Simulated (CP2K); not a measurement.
**Inner-shell spectrum of formic acid monohydrate**

Aim: the absorption lines of gas-phase formic acid monohydrate (O K and C K edges), atom by atom, and how they depend on functional, basis and the core-level correction.

Program: CP2K 2026.2. Level of theory: linear-response TDDFT with core-valence separation, all-electron GAPW. Results are calculated unless marked as measured.

### 1. The structure

Bond lengths: O1–C2 1.343 Å, C2–O3 1.220 Å, O1–H5 0.996 Å, C2–H6 1.100 Å, O4–H7 0.982 Å, O4–H8 0.973 Å. Angles: O1–C2–O3 123.0°, O1–C2–H6 111.0°, O3–C2–H6 126.0°, C2–O1–H5 106.2°, H7–O4–H8 102.1°.

### 2. Geometry

The start structure is a rough guess, built from the bonding pattern.

run.inp

```
&GLOBAL
  PROJECT mol
  RUN_TYPE GEO_OPT
  PRINT_LEVEL LOW
  PREFERRED_DIAG_LIBRARY SCALAPACK
&END GLOBAL
&MOTION
  &GEO_OPT
    OPTIMIZER BFGS
    MAX_ITER 160
    MAX_FORCE 1.0E-3
    RMS_FORCE 6.0E-4
    MAX_DR 2.0E-2
    RMS_DR 1.0E-2
  &END GEO_OPT
&END MOTION
&FORCE_EVAL
  &DFT
    BASIS_SET_FILE_NAME BASIS_MOLOPT_UZH
    POTENTIAL_FILE_NAME POTENTIAL_UZH
    CHARGE 0
    &MGRID
      CUTOFF 320
      REL_CUTOFF 40
    &END MGRID
    &SCF
      EPS_SCF 1.0E-6
      MAX_SCF 60
    &END SCF
    &XC
      &XC_FUNCTIONAL PBE
      &END XC_FUNCTIONAL
    &END XC
  &END DFT
  &SUBSYS
    &CELL
      ABC 12 12 12
      PERIODIC XYZ
    &END CELL
    &TOPOLOGY
      &CENTER_COORDINATES
      &END CENTER_COORDINATES
    &END TOPOLOGY
    &COORD
      O     0.156500   -0.622400    1.204300
      C     0.157500   -1.431200    0.131800
      O     0.027700   -1.020700   -1.009200
      O    -0.178300    1.618100   -0.152400
      H     0.034400    0.302300    0.854800
      H     0.288600   -2.481700    0.430700
      H    -0.189800    1.105400   -0.990300
      H    -0.296600    2.530200   -0.469600
    &END COORD
    &KIND O
      BASIS_SET TZV2P-MOLOPT-PBE-GTH-q6
      POTENTIAL GTH-PBE-q6
    &END KIND
    &KIND C
      BASIS_SET TZV2P-MOLOPT-PBE-GTH-q4
      POTENTIAL GTH-PBE-q4
    &END KIND
    &KIND H
      BASIS_SET TZV2P-MOLOPT-PBE-GTH-q1
      POTENTIAL GTH-PBE-q1
    &END KIND
  &END SUBSYS
&END FORCE_EVAL
```

Run with:

```bash
$ OMP_NUM_THREADS=2 cp2k.psmp -i run.inp -o run.out
```

Numbers of over 12 decimals in the logs are rounded to 6 here.

The program printed:

```text
 [... set-up and first SCF ...]
    15 DIIS/Diag.  0.70E-06    1.3     0.00000057       -56.1660404843 -4.17E-12
  *** SCF run converged in    15 steps ***
  Electronic density on regular grids:        -25.9999999912        0.0000000088
  Core density on regular grids:               25.9999999990       -0.0000000010
  Total charge density on r-space grids:        0.0000000078
  Total charge density g-space grids:           0.0000000078
  Overlap energy of the core charge distribution:               6.54636e-07
[...]
Total charge density on r-space grids:        0.0000000863
  Total charge density g-space grids:           0.0000000863
  Overlap energy of the core charge distribution:               5.97047e-07
  Self energy of the core charge distribution:               -143.581932
  Core Hamiltonian energy:                                     41.757426
  Hartree energy:                                              59.318187
  Exchange-correlation energy:                                -13.662512
  Total energy:                                               -56.168830
 ENERGY| Total FORCE_EVAL ( QS ) energy [hartree]            -56.168830
```

The job ended after 4.2 min (2 threads of Arm Neoverse V1, shared host; peak memory 1 GiB).

The optimisation converged. Bond lengths (Å): O1–C2 1.338, C2–O3 1.223, O–H 0.970 to 1.000, C–H 1.104.

### 3. O K edge, PBEh(45%), aug-cc-pVDZ

These atoms are excited: O1 (bonded to C and H, gives 1 H bond), O3 (bonded to C, takes 1 H bond) and O4 (bonded to 2 H, gives 1 H bond, takes 1).

run.inp

```
&GLOBAL
  PROJECT mol
  RUN_TYPE ENERGY
  PRINT_LEVEL LOW
  PREFERRED_DIAG_LIBRARY SCALAPACK
&END GLOBAL
&FORCE_EVAL
  &DFT
    BASIS_SET_FILE_NAME EMSL_BASIS_SETS
    POTENTIAL_FILE_NAME POTENTIAL
    AUTO_BASIS RI_XAS MEDIUM
    CHARGE 0
    &MGRID
      CUTOFF 300
      REL_CUTOFF 50
      NGRIDS 5
    &END MGRID
    &QS
      METHOD GAPW
    &END QS
    &POISSON
      PERIODIC NONE
      PSOLVER WAVELET
    &END POISSON
    &SCF
      SCF_GUESS ATOMIC
      EPS_SCF 1.0E-07
      MAX_SCF 60
    &END SCF
    &XC
      &XC_FUNCTIONAL
        &HYB_GGA_XC_PBEH
          _BETA 0.45
        &END HYB_GGA_XC_PBEH
      &END XC_FUNCTIONAL
      &HF
        FRACTION 0.45
        &MEMORY
          MAX_MEMORY 4800
        &END MEMORY
      &END HF
    &END XC
    &XAS_TDP
      &DONOR_STATES
        DEFINE_EXCITED BY_INDEX
        ATOM_LIST 1 3 4
        STATE_TYPES 1s 1s 1s
        N_SEARCH 4
        LOCALIZE
      &END DONOR_STATES
      TAMM_DANCOFF T
      N_EXCITED 24
      GRID O 150 200
      &KERNEL
        RI_REGION 3
        &XC_FUNCTIONAL
          &HYB_GGA_XC_PBEH
            _BETA 0.45
          &END HYB_GGA_XC_PBEH
        &END XC_FUNCTIONAL
        &EXACT_EXCHANGE
          FRACTION 0.45
        &END EXACT_EXCHANGE
      &END KERNEL
    &END XAS_TDP
    &LOCALIZE
    &END LOCALIZE
  &END DFT
  &SUBSYS
    &CELL
      ABC 14 14 14
      PERIODIC NONE
    &END CELL
    &TOPOLOGY
      &CENTER_COORDINATES
      &END CENTER_COORDINATES
    &END TOPOLOGY
    &COORD
      O     0.136023   -0.643003    1.232063
      C     0.153620   -1.406383    0.133492
      O     0.046315   -1.004231   -1.016701
      O    -0.128832    1.656525   -0.201097
      H     0.018917    0.307923    0.945822
      H     0.279747   -2.471168    0.398515
      H    -0.137536    1.026379   -0.953582
      H    -0.368255    2.533959   -0.538511
    &END COORD
    &KIND O
      BASIS_SET aug-cc-pVDZ
      POTENTIAL ALL
    &END KIND
    &KIND C
      BASIS_SET aug-cc-pVDZ
      POTENTIAL ALL
    &END KIND
    &KIND H
      BASIS_SET aug-cc-pVDZ
      POTENTIAL ALL
    &END KIND
  &END SUBSYS
&END FORCE_EVAL
```

The program printed:

```text
[banner, memory and clock lines left out]
 [... set-up lines ...]
 [... banner ...]
 TOTAL NUMBERS AND MAXIMUM NUMBERS
  Total number of            - Atomic kinds:                                   3
                             - Atoms:                                          8
                             - Shell sets:                                    52
                             - Shells:                                        56
                             - Primitive Cartesian functions:                 96
                             - Cartesian basis functions:                    136
                             - Spherical basis functions:                    128
  Maximum angular momentum of the orbital basis functions:                     2
 SCF PARAMETERS         Density guess:                                    ATOMIC
                        max_scf:                                              60
                        max_scf_history:                                       0
                        max_diis:                                              4
                        eps_scf:                                        1.00E-07
                        eps_scf_history:                                0.00E+00
                        eps_diis:                                       1.00E-01
                        eps_eigval:                                     1.00E-05
                        level_shift [a.u.]:                             0.000000
                        Mixing method:                           DIRECT_P_MIXING
                        No outer SCF
 Extrapolation method: initial_guess
 Number of electrons:                                                         34
 Number of occupied orbitals:                                                 17
 Number of molecular orbitals:                                                17
 Number of orbital functions:                                                128
 Number of independent orbital functions:                                    128
 SCF WAVEFUNCTION OPTIMIZATION
  Step     Update method      Time    Convergence         Total energy    Change
     1 P_Mix/Diag. 0.40E+00    7.8     0.44117980      -266.4646271907 -2.66E+02
     2 P_Mix/Diag. 0.40E+00    3.3     0.24040323      -266.1545744386  3.10E-01
     3 P_Mix/Diag. 0.40E+00    3.3     0.14927376      -266.0365610295  1.18E-01
     4 P_Mix/Diag. 0.40E+00    3.2     0.09330160      -265.9925299193  4.40E-02
     5 DIIS/Diag.  0.81E-02    3.2     0.06223915      -265.9760958299  1.64E-02
     6 DIIS/Diag.  0.42E-02    3.0     0.00300517      -265.9663491901  9.75E-03
     7 DIIS/Diag.  0.20E-02    2.9     0.00109061      -265.9663719878 -2.28E-05
     8 DIIS/Diag.  0.16E-02    2.9     0.00099078      -265.9663744748 -2.49E-06
     9 DIIS/Diag.  0.64E-03    2.8     0.00025382      -265.9663763250 -1.85E-06
    10 DIIS/Diag.  0.18E-03    2.9     0.00011532      -265.9663764637 -1.39E-07
    11 DIIS/Diag.  0.85E-04    2.9     0.00002278      -265.9663764755 -1.18E-08
    12 DIIS/Diag.  0.23E-04    2.8     0.00001172      -265.9663764797 -4.18E-09
    13 DIIS/Diag.  0.12E-04    2.8     0.00000764      -265.9663764802 -5.14E-10
    14 DIIS/Diag.  0.11E-04    2.8     0.00000418      -265.9663764802 -2.96E-12
    15 DIIS/Diag.  0.33E-05    2.8     0.00000176      -265.9663764803 -1.01E-10
    16 DIIS/Diag.  0.16E-05    2.9     0.00000053      -265.9663764803 -2.79E-12
    17 DIIS/Diag.  0.40E-06    2.9     0.00000011      -265.9663764803 -1.08E-12
    18 DIIS/Diag.  0.16E-06    2.9     0.00000007      -265.9663764803 -2.84E-13
  *** SCF run converged in    18 steps ***
  Electronic density on regular grids:        -26.5672209310        7.4327790690
  Core density on regular grids:               34.0000000000       -0.0000000000
  Hard and soft densities (Lebedev):         -139.9895695926     -132.5567896911
  Total Rho_soft + Rho1_hard - Rho1_soft      -34.0000008324
  Total charge density (r-space):              -0.0000008324
  Total Rho_soft + Rho0_soft (g-space):        -0.0000009064
  Overlap energy of the core charge distribution:               2.09831e-06
  Self energy of the core charge distribution:               -253.485003
  Core Hamiltonian energy:                                    -24.834565
  Hartree energy:                                              77.256168
  Exchange-correlation energy:                                 -8.264957
  Hartree-Fock Exchange energy:                               -14.050358
  GAPW| Exc from hard and soft atomic rho1:                   -10.039327
  GAPW| local Eh = 1 center integrals:                        -32.548337
  Total energy:                                              -265.966376
  !===========================================================================!
  !                              XAS TDP                                      !
  !    Starting TDDFPT driven X-rays absorption spectroscopy calculations     !
  !===========================================================================!
  # Create and initialize the XAS_TDP environment
 LOCALIZE| The spread relative to a set of orbitals is computed
 LOCALIZE| Orbitals to be localized: Those with index between          1 and        4
 LOCALIZE| Spread defined by the Berry phase operator
 LOCALIZE| Optimal unitary transformation generated by Jacobi algorithm
  XAS_TDP| Reference calculation: Restricted Closed-Shell Kohn-Sham
  XAS_TDP| Tamm-Dancoff Approximation (TDA): On
  XAS_TDP| Transition Dipole Representation: VELOCITY
  XAS_TDP| EPS_PGF_XAS: 1.0E-05 (= EPS_PGF_ORB)
  XAS_TDP| EPS_FILTER: 1.0E-10
  XAS_TDP| Radial Grid(s) Info: Kind,  na,  nr
                                   O, 150, 200
  XAS_TDP| RI Region's Radius:  3.00 Ang
  XAS_TDP| XC Kernel Functional(s) used for the kernel:
 [... set-up lines ...]
  XAS_TDP| Exact Exchange Kernel: Yes
  EXACT_EXCHANGE| Scale: 0.450
  EXACT_EXCHANGE| Potential : Coulomb
  EXACT_EXCHANGE| EPS_SCREENING: 1.0E-08
  XAS_TDP| Overlap matrix occupation:  1.00
  # Localizing core orbitals for better identification
    Spread Functional     sum_in -w_i ln(|z_in|^2)    sum_in w_i(1-|z_in|^2)
                          sum_in w_i(1-|z_in|^2)/n
    Initial Spread (Berry) :                 0.2588384204        0.2586668387
                                             0.0646667097
    Localization by iterative Jacobi rotation
    Localization  for spin   1 converged in      1 iterations
    Spread Functional     sum_in -w_i ln(|z_in|^2)    sum_in w_i(1-|z_in|^2)
                          sum_in w_i(1-|z_in|^2)/n
    Total Spread (Berry) :                   0.2588368970        0.2586653169
                                             0.0646663292
  # Diagonalize localized MOs wrt the KS matrix in the subspace of each excited
    atom for better donor state identification.
  # Assign the relevant subset of the    4  lowest energy MOs to excited atoms
                    Associated    Associated        Distance to   MO spread (Ang^2)
  Spin  MO index    atom index     atom kind    MO center (Ang)   -w_i ln(|z_ij|^2)
     1         1             1             O          1.141E-04           1.498E-02
     1         2             4             O          9.852E-05           1.498E-02
     1         3             3             O          1.296E-04           1.498E-02
  # Integrating the xc kernel on the atomic grids ...
      Excited atom, natoms in RI_REGION:
                 1                    7
                 3                    7
                 4                    6
  # Computing the RI 3-center Coulomb integrals ...
  # Computing the RI 3-center Exchange integrals for batch    1(/   2) of 2 atoms of kind: O
  # Start of calculations for donor state of type 1s for atom   3 of kind O
    The following localized MO(s) have been associated with the donor state(s)
    based on the overlap with the components of a minimal STO basis:
                                             Spin   MO index     overlap(sum)
                                                1          3          0.99670
    The next best overlap for spin 1 is 0.00000 for MO with index    1
    Mulliken population analysis retricted to the associated MO(s) yields:
                                                  Spin  MO index     charge
                                                     1         3      0.997
    Calculations done:
    First singlet XAS excitation energy (eV):                527.559012
  # Start of calculations for donor state of type 1s for atom   4 of kind O
    The following localized MO(s) have been associated with the donor state(s)
    based on the overlap with the components of a minimal STO basis:
                                             Spin   MO index     overlap(sum)
                                                1          2          0.99784
    The next best overlap for spin 1 is 0.00000 for MO with index    1
    Mulliken population analysis retricted to the associated MO(s) yields:
                                                  Spin  MO index     charge
                                                     1         2      0.998
    Calculations done:
    First singlet XAS excitation energy (eV):                530.179921
  # Computing the RI 3-center Exchange integrals for batch    2(/   2) of 1 atoms of kind: O
  # Start of calculations for donor state of type 1s for atom   1 of kind O
    The following localized MO(s) have been associated with the donor state(s)
    based on the overlap with the components of a minimal STO basis:
                                             Spin   MO index     overlap(sum)
                                                1          1          0.99674
    The next best overlap for spin 1 is 0.00000 for MO with index    1
    Mulliken population analysis retricted to the associated MO(s) yields:
                                                  Spin  MO index     charge
                                                     1         1      0.997
    Calculations done:
    First singlet XAS excitation energy (eV):                530.203962
  !===========================================================================!
  !     End of TDDFPT driven X-rays absorption spectroscopy calculations      !
  !===========================================================================!
 ENERGY| Total FORCE_EVAL ( QS ) energy [hartree]           -265.966376
```

It took 71 s on 2 threads; peak memory 1.6 GiB; 1.9 min of CPU time.

128 basis functions. The leading line of an atom is its first one with 35 % of the strongest within 2.5 eV of its lowest line over the strength cut. The first lines with a strength over 0.0015, states within 0.01 eV together:

```csv
atom,energy (eV),states,"strength, one atom"
"O1 (bonded to C and H, gives 1 H bond)",530.20,1,0.0201
,532.38,1,0.0074
,533.17,1,0.0023
,534.18,1,0.0070
,534.79,1,0.0235
,534.87,1,0.0061
,535.14,1,0.0090
"O3 (bonded to C, takes 1 H bond)",527.56,1,0.0387
,531.38,1,0.0020
,532.61,1,0.0018
,532.92,1,0.0020
,533.50,1,0.0044
,534.19,1,0.0031
,534.75,1,0.0051
"O4 (bonded to 2 H, gives 1 H bond, takes 1)",530.18,1,0.0141
,532.09,1,0.0258
,532.55,1,0.0076
,533.39,1,0.0116
,533.95,1,0.0039
,534.29,1,0.0061
,534.54,1,0.0059
```

On this uncorrected scale the thresholds (GW2X ionisation energy less its shift, from the run below) lie at O1 534.4, O3 533.2 and O4 533.6 eV; lines above them are discretised continuum.

Broadened with Gaussians of full width 0.5 eV, alike atoms added (oscillator strength per eV; rows of zeros left out):

```
E (eV)    sum     O1     O3     O4
527.00  0.002  0.000  0.002  0.000
527.25  0.025  0.000  0.025  0.000
527.50  0.070  0.000  0.070  0.000
527.75  0.048  0.000  0.048  0.000
528.00  0.009  0.000  0.009  0.000
529.75  0.007  0.004  0.000  0.003
530.00  0.042  0.024  0.000  0.018
530.25  0.062  0.037  0.000  0.025
530.50  0.023  0.014  0.000  0.009
530.75  0.002  0.001  0.000  0.001
531.00  0.001  0.000  0.001  0.000
531.25  0.003  0.000  0.003  0.000
531.50  0.004  0.000  0.003  0.001
531.75  0.016  0.000  0.001  0.014
532.00  0.050  0.003  0.001  0.047
532.25  0.055  0.011  0.001  0.043
532.50  0.037  0.012  0.004  0.022
532.75  0.020  0.004  0.006  0.010
533.00  0.016  0.003  0.006  0.007
533.25  0.030  0.004  0.006  0.020
533.50  0.031  0.002  0.009  0.020
533.75  0.018  0.003  0.005  0.011
534.00  0.027  0.010  0.004  0.013
534.25  0.042  0.017  0.006  0.019
534.50  0.056  0.026  0.007  0.023
534.75  0.090  0.057  0.011  0.021
535.00  0.076  0.050  0.011  0.015
535.25  0.045  0.021  0.009  0.014
535.50  0.028  0.005  0.008  0.015
535.75  0.022  0.005  0.011  0.006
536.00  0.041  0.014  0.024  0.003
536.25  0.047  0.018  0.027  0.003
536.50  0.025  0.010  0.013  0.002
536.75  0.017  0.010  0.006  0.001
537.00  0.032  0.022  0.010  0.000
537.25  0.040  0.029  0.011  0.000
537.50  0.032  0.015  0.016  0.001
537.75  0.029  0.008  0.020  0.002
538.00  0.029  0.011  0.016  0.003
538.25  0.026  0.014  0.009  0.003
538.50  0.013  0.009  0.002  0.002
538.75  0.006  0.004  0.001  0.001
539.00  0.008  0.005  0.001  0.002
```

(Continued in part 2 of 3.)

[Banner, clock and machine lines of the logs are left out without a mark of their own.]

[Logs are printed without paths, hosts, clocks, repeated set-up lines and the standing remarks that a program may print on its own settings, such as how far it seeks lower states.]

[Hosts, paths, dates, database ids (printed as entryN), source tags and the programs' standing remarks are cut or masked in the printed files.]
